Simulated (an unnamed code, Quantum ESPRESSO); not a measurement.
# Mode couplings of W (Im-3m) in a second program, part 2 of 5

Each step names its level of theory.

So far. Step 2 (Relaxation): The largest force is now zero by symmetry and the largest stress component 0.014 GPa. Step 3 (Ground state with pw.x): With these potentials, mesh and smearing the cell is at -2.1 GPa, so it is not at its own rest, or the cutoff leaves a Pulay stress. The relaxed cell has a = 3.185 Å (conventional setting).

### Step 4. Phonons and couplings with ph.x: Fermi–Dirac smearing of 0.1 eV

Level of this step: DFT PBE, scalar-relativistic, plane waves, GBRV ultrasoft pseudopotentials (Quantum ESPRESSO).

ph.x gives each mode's frequency and linewidth; λ of a mode follows from Gaussian double-delta sums over the k mesh, here at four widths.

The input, ph.in:

```
phonons and couplings
&INPUTPH
  prefix          = 'x'
  outdir          = './tmp'
  tr2_ph          = 1.0d-15
  fildyn          = 'x.dyn'
  fildvscf        = 'dvscf'
  ldisp           = .true.
  nq1             = 3
  nq2             = 3
  nq3             = 3
  electron_phonon = 'simple'
  el_ph_ngauss    = 0
  el_ph_sigma     = 0.00734986
  el_ph_nsigma    = 4
  alpha_mix(1)    = 0.5
  amass(1)        = 183.84
/
```

Run with:

```console
$ OMP_NUM_THREADS=1 mpirun -n 4 ph.x -nk 4 -in ph.in > ph.x.log
```

What it wrote:

```text
[banner, memory and clock lines left out]
Program PHONON v.7.5

     ./tmp/x.save/

     IMPORTANT: XC functional enforced from input :
     Exchange-correlation= PBE
                           (   1   4   3   4   0   0   0)
     Any further DFT definition will be discarded
     Please, verify this is what you really want

     G-vector sticks info

     negative rho (up, down):  6.811E-02 0.000E+00
     Reading collected, re-writing distributed wavefunctions in ./tmp/

     Dynamical matrices for ( 3, 3, 3)  uniform grid of q-points
     (   4 q-points):
       N         xq(1)         xq(2)         xq(3)
       1   0.000000000   0.000000000   0.000000000
       2   0.288675135   0.288675135   0.000000000
       3   0.577350269   0.288675135   0.288675135
       4  -0.000000000  -0.000000000   0.577350269

     Number and degeneracy of irreps per q-point
       N         xq(1)         xq(2)         xq(3)   N irreps
       1   0.000000000   0.000000000   0.000000000       1
        3
       2   0.288675135   0.288675135   0.000000000       3
     No degeneracy
       3   0.577350269   0.288675135   0.288675135       2
        1   2
       4  -0.000000000  -0.000000000   0.577350269       2
        1   2

     Saving dvscf to file. Distribute only q points, not irreducible representations.

     Calculation of q =    0.0000000   0.0000000   0.0000000

     phonons and couplings

     bravais-lattice index     =            0
     lattice parameter (alat)  =       5.2128  a.u.
     unit-cell volume          =     109.0385 (a.u.)^3
     number of atoms/cell      =            1
     number of atomic types    =            1
     kinetic-energy cut-off    =      45.0000  Ry
     charge density cut-off    =     360.0000  Ry
     convergence threshold     =      1.0E-15
     beta                      =       0.5000
     number of iterations used =            4
     Exchange-correlation= PBE
                           (   1   4   3   4   0   0   0)

     celldm(1)=    5.21275  celldm(2)=    0.00000  celldm(3)=    0.00000
     celldm(4)=    0.00000  celldm(5)=    0.00000  celldm(6)=    0.00000

     crystal axes: (cart. coord. in units of alat)
               a(1) = ( -0.5774  0.5774  0.5774 )
               a(2) = (  0.5774 -0.5774  0.5774 )
               a(3) = (  0.5774  0.5774 -0.5774 )

     reciprocal axes: (cart. coord. in units 2 pi/alat)
               b(1) = ( -0.0000  0.8660  0.8660 )
               b(2) = (  0.8660 -0.0000  0.8660 )
               b(3) = (  0.8660  0.8660  0.0000 )

     Atoms inside the unit cell:

     Cartesian axes

     site n.  atom      mass           positions (alat units)
        1  W     183.8400   tau(    1) = (    0.00000    0.00000    0.00000  )

     Computing dynamical matrix for
                    q = (   0.0000000   0.0000000   0.0000000 )

     49 Sym.Ops. (with q -> -q+G )

     G cutoff =  247.7863  (  12623 G-vectors)     FFT grid: ( 32, 32, 32)
     G cutoff =  123.8931  (   4417 G-vectors)  smooth grid: ( 24, 24, 24)

     number of k points=    72  Fermi-Dirac smearing, width (Ry)=  0.0073

     PseudoPot. # 1 for W  read from file:
     ./pseudo/W.upf
     Pseudo is Ultrasoft + core correction, Zval = 14.0
     Using radial grid of  923 points,  8 beta functions with:
                l(1) =   0
                l(2) =   0
                l(3) =   0
                l(4) =   1
                l(5) =   1
                l(6) =   2
                l(7) =   2
                l(8) =   3
     Q(r) pseudized with  6 coefficients,  rinner =    1.350   1.350   1.350
                                                       1.350   1.350   1.350
                                                       1.350

     Mode symmetry, O_h (m-3m)  point group:

     Atomic displacements:
     There are    1 irreducible representations

     Representation     1      3 modes -  To be done

     Alpha used in Ewald sum =   2.8000

     negative rho (up, down):  6.811E-02 0.000E+00

     Representation #   1 modes #   1   2   3

     Self-consistent Calculation

     Pert. #  1: Fermi energy shift (Ry) =     1.1738E-27    -6.8962E-37
     Pert. #  2: Fermi energy shift (Ry) =    -1.3505E-27    -7.5232E-37
     Pert. #  3: Fermi energy shift (Ry) =     3.2830E-28     1.5673E-37

      thresh= 1.000E-02 alpha_mix =  0.500 |ddv_scf|^2 =  2.622E-06

     Pert. #  1: Fermi energy shift (Ry) =     2.4234E-27    -4.1326E-39
     Pert. #  2: Fermi energy shift (Ry) =    -2.9619E-27     6.1224E-40
     Pert. #  3: Fermi energy shift (Ry) =    -1.1528E-27    -1.3928E-39

      thresh= 1.619E-04 alpha_mix =  0.500 |ddv_scf|^2 =  1.531E-07

     Pert. #  1: Fermi energy shift (Ry) =    -2.6926E-27    -6.1224E-41
     Pert. #  2: Fermi energy shift (Ry) =     2.0464E-26     1.2245E-40
     Pert. #  3: Fermi energy shift (Ry) =    -3.7024E-28     2.6020E-40

      thresh= 3.912E-05 alpha_mix =  0.500 |ddv_scf|^2 =  3.560E-09

     Pert. #  1: Fermi energy shift (Ry) =    -1.1848E-26     1.3775E-40
     Pert. #  2: Fermi energy shift (Ry) =     0.0000E+00    -2.2959E-40
     Pert. #  3: Fermi energy shift (Ry) =     6.5970E-27     5.8354E-40

      thresh= 5.966E-06 alpha_mix =  0.500 |ddv_scf|^2 =  1.613E-11

     Pert. #  1: Fermi energy shift (Ry) =     1.2453E-27    -5.5006E-42
     Pert. #  2: Fermi energy shift (Ry) =    -1.5483E-27    -3.7308E-41
     Pert. #  3: Fermi energy shift (Ry) =    -8.7195E-28    -1.0882E-41

      thresh= 4.017E-07 alpha_mix =  0.500 |ddv_scf|^2 =  4.496E-13

     Pert. #  1: Fermi energy shift (Ry) =    -8.7511E-28     7.1746E-42
     Pert. #  2: Fermi energy shift (Ry) =     8.0779E-28     1.1001E-41
     Pert. #  3: Fermi energy shift (Ry) =    -1.4284E-27     1.9372E-41

      thresh= 6.705E-08 alpha_mix =  0.500 |ddv_scf|^2 =  4.996E-15

     Pert. #  1: Fermi energy shift (Ry) =    -5.5536E-28    -6.6963E-42
     Pert. #  2: Fermi energy shift (Ry) =     0.0000E+00    -1.2436E-41
     Pert. #  3: Fermi energy shift (Ry) =     3.9653E-28    -1.6741E-42

      thresh= 7.068E-09 alpha_mix =  0.500 |ddv_scf|^2 =  1.502E-17

     End of self-consistent calculation

     Convergence has been achieved

     Number of q in the star =    1
     List of q in the star:
          1   0.000000000   0.000000000   0.000000000

     Diagonalizing the dynamical matrix

     q = (    0.000000000   0.000000000   0.000000000 )

 **************************************************************************
     freq (    1) =       0.041784 [THz] =       1.393778 [cm-1]
     freq (    2) =       0.041784 [THz] =       1.393778 [cm-1]
     freq (    3) =       0.041784 [THz] =       1.393778 [cm-1]
[...]
number of atoms/cell      =            1
     number of atomic types    =            1
     number of electrons       =        14.00
     number of Kohn-Sham states=           14
     kinetic-energy cutoff     =      45.0000  Ry
     charge density cutoff     =     360.0000  Ry
     Exchange-correlation= PBE
                           (   1   4   3   4   0   0   0)

     celldm(1)=   5.212754  celldm(2)=   0.000000  celldm(3)=   0.000000
     celldm(4)=   0.000000  celldm(5)=   0.000000  celldm(6)=   0.000000

     crystal axes: (cart. coord. in units of alat)
               a(1) = (  -0.577350   0.577350   0.577350 )
               a(2) = (   0.577350  -0.577350   0.577350 )
               a(3) = (   0.577350   0.577350  -0.577350 )

     reciprocal axes: (cart. coord. in units 2 pi/alat)
               b(1) = ( -0.000000  0.866025  0.866025 )
               b(2) = (  0.866025 -0.000000  0.866025 )
               b(3) = (  0.866025  0.866025  0.000000 )

     PseudoPot. # 1 for W  read from file:
     ./pseudo/W.upf
     Pseudo is Ultrasoft + core correction, Zval = 14.0
     Using radial grid of  923 points,  8 beta functions with:
[...]
Q(r) pseudized with  6 coefficients,  rinner =    1.350   1.350   1.350
                                                       1.350   1.350   1.350
                                                       1.350

     atomic species   valence    mass     pseudopotential
     W                14.00   183.84000     W ( 1.00)

     48 Sym. Ops., with inversion, found

   Cartesian axes

     site n.     atom                  positions (alat units)
         1        W      tau(   1) = (   0.0000000   0.0000000   0.0000000  )

     number of k points=   588  Fermi-Dirac smearing, width (Ry)=  0.0073

     Number of k-points >= 100: set verbosity='high' to print them.

     Dense  grid:    12623 G-vectors     FFT dimensions: (  32,  32,  32)

     Smooth grid:     4417 G-vectors     FFT dimensions: (  24,  24,  24)

     The potential is recalculated from file :
     ./tmp/_ph0/x.q_4/x.save/charge-density

     negative rho (up, down):  6.811E-02 0.000E+00
     Starting wfcs are   13 atomic +    1 random wfcs

     Band Structure Calculation
     Davidson diagonalization with overlap

     ethr =  7.14E-11,  avg # of iterations = 12.9

     End of band structure calculation

     Number of k-points >= 100: set verbosity='high' to print the bands.

     the Fermi energy is    22.1060 ev

     Writing config to output data dir ./tmp/_ph0/x.q_4/x.save/ :
     XML data file

     phonons and couplings

     bravais-lattice index     =            0
     lattice parameter (alat)  =       5.2128  a.u.
     unit-cell volume          =     109.0385 (a.u.)^3
     number of atoms/cell      =            1
     number of atomic types    =            1
     kinetic-energy cut-off    =      45.0000  Ry
     charge density cut-off    =     360.0000  Ry
     convergence threshold     =      1.0E-15
     beta                      =       0.5000
     number of iterations used =            4
     Exchange-correlation= PBE
                           (   1   4   3   4   0   0   0)

     celldm(1)=    5.21275  celldm(2)=    0.00000  celldm(3)=    0.00000
     celldm(4)=    0.00000  celldm(5)=    0.00000  celldm(6)=    0.00000

     crystal axes: (cart. coord. in units of alat)
               a(1) = ( -0.5774  0.5774  0.5774 )
               a(2) = (  0.5774 -0.5774  0.5774 )
               a(3) = (  0.5774  0.5774 -0.5774 )

     reciprocal axes: (cart. coord. in units 2 pi/alat)
               b(1) = ( -0.0000  0.8660  0.8660 )
               b(2) = (  0.8660 -0.0000  0.8660 )
               b(3) = (  0.8660  0.8660  0.0000 )

     Atoms inside the unit cell:

     Cartesian axes

     site n.  atom      mass           positions (alat units)
        1  W     183.8400   tau(    1) = (    0.00000    0.00000    0.00000  )

     Computing dynamical matrix for
                    q = (  -0.0000000  -0.0000000   0.5773503 )

      8 Sym.Ops. (no q -> -q+G )

     G cutoff =  247.7863  (  12623 G-vectors)     FFT grid: ( 32, 32, 32)
     G cutoff =  123.8931  (   4417 G-vectors)  smooth grid: ( 24, 24, 24)

     number of k points=   588  Fermi-Dirac smearing, width (Ry)=  0.0073

     PseudoPot. # 1 for W  read from file:
     ./pseudo/W.upf
     Pseudo is Ultrasoft + core correction, Zval = 14.0
     Using radial grid of  923 points,  8 beta functions with:
                l(1) =   0
                l(2) =   0
                l(3) =   0
                l(4) =   1
                l(5) =   1
                l(6) =   2
                l(7) =   2
                l(8) =   3
     Q(r) pseudized with  6 coefficients,  rinner =    1.350   1.350   1.350
                                                       1.350   1.350   1.350
                                                       1.350

     Mode symmetry, C_4v (4mm)  point group:

     Atomic displacements:
     There are    2 irreducible representations

     Representation     1      1 modes -  To be done

     Representation     2      2 modes -  To be done

     Alpha used in Ewald sum =   2.8000

     negative rho (up, down):  6.811E-02 0.000E+00

     Representation #   1 mode #   1

     Self-consistent Calculation

[...]
End of self-consistent calculation

     Convergence has been achieved

     Representation #   2 modes #   2   3

     Self-consistent Calculation

      thresh= 1.000E-02 alpha_mix =  0.500 |ddv_scf|^2 =  2.822E-05

      thresh= 5.312E-04 alpha_mix =  0.500 |ddv_scf|^2 =  1.595E-07

      thresh= 3.994E-05 alpha_mix =  0.500 |ddv_scf|^2 =  2.078E-08

      thresh= 1.442E-05 alpha_mix =  0.500 |ddv_scf|^2 =  2.168E-10

      thresh= 1.473E-06 alpha_mix =  0.500 |ddv_scf|^2 =  3.065E-12

      thresh= 1.751E-07 alpha_mix =  0.500 |ddv_scf|^2 =  1.007E-13

      thresh= 3.173E-08 alpha_mix =  0.500 |ddv_scf|^2 =  9.653E-15

      thresh= 9.825E-09 alpha_mix =  0.500 |ddv_scf|^2 =  8.405E-17

     End of self-consistent calculation

     Convergence has been achieved

     Number of q in the star =    6
     List of q in the star:
          1  -0.000000000  -0.000000000   0.577350269
          2   0.577350269   0.000000000  -0.000000000
          3  -0.577350269   0.000000000   0.000000000
          4   0.000000000   0.577350269  -0.000000000
          5   0.000000000  -0.577350269   0.000000000
          6   0.000000000   0.000000000  -0.577350269

     Diagonalizing the dynamical matrix

     q = (   -0.000000000  -0.000000000   0.577350269 )

 **************************************************************************
     freq (    1) =       4.412906 [THz] =     147.198699 [cm-1]
     freq (    2) =       4.412906 [THz] =     147.198699 [cm-1]
     freq (    3) =       6.313437 [THz] =     210.593578 [cm-1]
 **************************************************************************

     Mode symmetry, C_4v (4mm)  point group:

     freq (   1-   2) =        147.2  [cm-1]   --> E    G_5 D_5
     freq (   3-   3) =        210.6  [cm-1]   --> A_1  G_1 D_1

     Gaussian Broadening:   0.007 Ry, ngauss=   0
     DOS =  3.879716 states/spin/Ry/Unit Cell at Ef= 22.086559 eV
     double delta at Ef = 84.585474
[...]
Gaussian Broadening:   0.015 Ry, ngauss=   0
     DOS =  3.341880 states/spin/Ry/Unit Cell at Ef= 22.103043 eV
     double delta at Ef = 41.597014
[...]
lambda(    2)=  0.5689   gamma=   35.36 GHz
     lambda(    3)=  0.2480   gamma=   31.55 GHz

     Gaussian Broadening:   0.022 Ry, ngauss=   0
     DOS =  3.235646 states/spin/Ry/Unit Cell at Ef= 22.111444 eV
     double delta at Ef = 30.885018
     lambda(    1)=  0.4339   gamma=   26.11 GHz
     lambda(    2)=  0.4339   gamma=   26.11 GHz
     lambda(    3)=  0.1839   gamma=   22.65 GHz

     Gaussian Broadening:   0.029 Ry, ngauss=   0
     DOS =  3.229500 states/spin/Ry/Unit Cell at Ef= 22.116035 eV
     double delta at Ef = 28.550744
     lambda(    1)=  0.3955   gamma=   23.75 GHz
     lambda(    2)=  0.3955   gamma=   23.75 GHz
     lambda(    3)=  0.1717   gamma=   21.10 GHz
```

Numbers from this step:

| Quantity | Value |
| --- | --- |
| highest frequency, solved or plainly interpolated | 210.6 cm⁻¹ |
| omega log against width | 20.29, 20.23, 19.89, 19.64 meV, at widths 0.1 to 0.4 eV |

As ph.x prints them, no sum rule imposed; at the zone centre the sum is no linewidth. Double-delta sums:

```
    q1      q2       q3  star  mode  omega (meV)  lambda_q, sigma 0.1 eV  lambda_q, sigma 0.2 eV  lambda_q, sigma 0.3 eV  lambda_q, sigma 0.4 eV  half width at sigma 0.2 (meV)
     0       0        0     1     1       0.1728                       0                       0                       0                       0                              0
     0       0        0     1     2       0.1728                       0                       0                       0                       0                              0
     0       0        0     1     3       0.1728                       0                       0                       0                       0                              0
     0       0   0.3333    12     1        15.23                  0.0253                  0.0317                  0.0423                  0.0523                       0.005666
     0       0   0.3333    12     2        15.26                  0.0049                  0.0227                  0.0429                  0.0585                       0.004053
     0       0   0.3333    12     3        23.43                  0.4583                  0.2745                  0.1787                  0.1358                         0.1163
     0  0.3333   0.3333     8     1        20.14                       0                   0.003                  0.0149                  0.0318                        9.10e-4
     0  0.3333   0.3333     8     2        23.24                       0                   0.012                  0.0275                  0.0362                       0.005004
     0  0.3333   0.3333     8     3        23.24                       0                   0.012                  0.0275                  0.0362                       0.005004
0.3333  0.3333  -0.3333     6     1        18.25                    1.04                  0.5689                  0.4339                  0.3955                         0.1462
0.3333  0.3333  -0.3333     6     2        18.25                    1.04                  0.5689                  0.4339                  0.3955                         0.1462
0.3333  0.3333  -0.3333     6     3        26.11                    0.42                   0.248                  0.1839                  0.1717                         0.1305
```

Mean over the q mesh without its centre; few wavevectors enter, so none of the widths can be taken as converged. Coupling constant λ, lambda against Gaussian width:

```
Gaussian width (eV)  coupling constant λ, lambda
              0.100                        0.802
              0.200                        0.480
              0.300                        0.386
              0.400                        0.368
```

λ runs from 0.802 at 0.1 eV to 0.368 at 0.4 eV.

(Part 2 of 5 ends here.)

[Logs are printed without paths, hosts, clocks, repeated set-up lines and the standing remarks that a program may print on its own settings, such as how far it seeks lower states.]

[Hosts, paths, dates, database ids (printed as entryN), source tags and the programs' standing remarks are cut or masked in the printed files.]
